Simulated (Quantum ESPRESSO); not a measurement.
# Gap and tunnelling decay at a withheld lattice constant: CaF2, fluorite type

**Set-up.** Quantum ESPRESSO 7.5 (pw.x, pwcond.x with ikind = 0), PBE, GBRV ultrasoft, cubic crystals. κ is the slowest decay along [001] at mid-gap among three points across the current.

```
a (Å)  gap on the mesh (eV)  κ (1/Å)
5.196                 8.233    0.541
5.362                 7.628    0.528
5.528                 7.078    0.517
5.860                 6.133    0.496
```

One more run was made and is withheld. What are gap and κ at a = 5.694 Å?

By hand: A line through the rows at 5.528 and 5.860 Å gives a gap of 7.078 + 0.500 × (6.133 − 7.078) = 6.61 eV and κ = 0.506 1/Å. The two-band model κ = 0.5123 √(m* E_g/4) needs m* = 0.576 at 5.528 Å; with that mass and the new gap, κ = 0.499 1/Å.

**The withheld run.** The gap is 6.582 eV and κ = 0.506 1/Å. The line misses the gap by +0.024 eV and κ by +0.1 %; the two-band estimate misses κ by −1.3 %.

Caveats: The structure type is imposed. Local and semilocal gaps and decay constants are too small; no spin-orbit coupling. For an indirect gap m* is a fitting number alone.

Measured cost of this study's runs, whether or not they are used above (PBE, CaF2, 6 atoms), all on 4 MPI ranks of Intel Xeon 6975P-C (Granite Rapids), shared host:

| program | run | k-mesh | cutoff | runs | wall time |
| --- | --- | --- | --- | --- | --- |
| Quantum ESPRESSO's pw.x | SCF | 6×6×6 | 40 Ry | 5 | 6.4 to 8.8 s each |
| Quantum ESPRESSO's pwcond.x | complex bands | – | – | 5 | 54 to 70 s each |

Each time is that of one step. Some steps read the files of earlier runs, which need not all be listed here.

[Logs are printed without paths, hosts, clocks, repeated set-up lines and the standing remarks that a program may print on its own settings, such as how far it seeks lower states.]
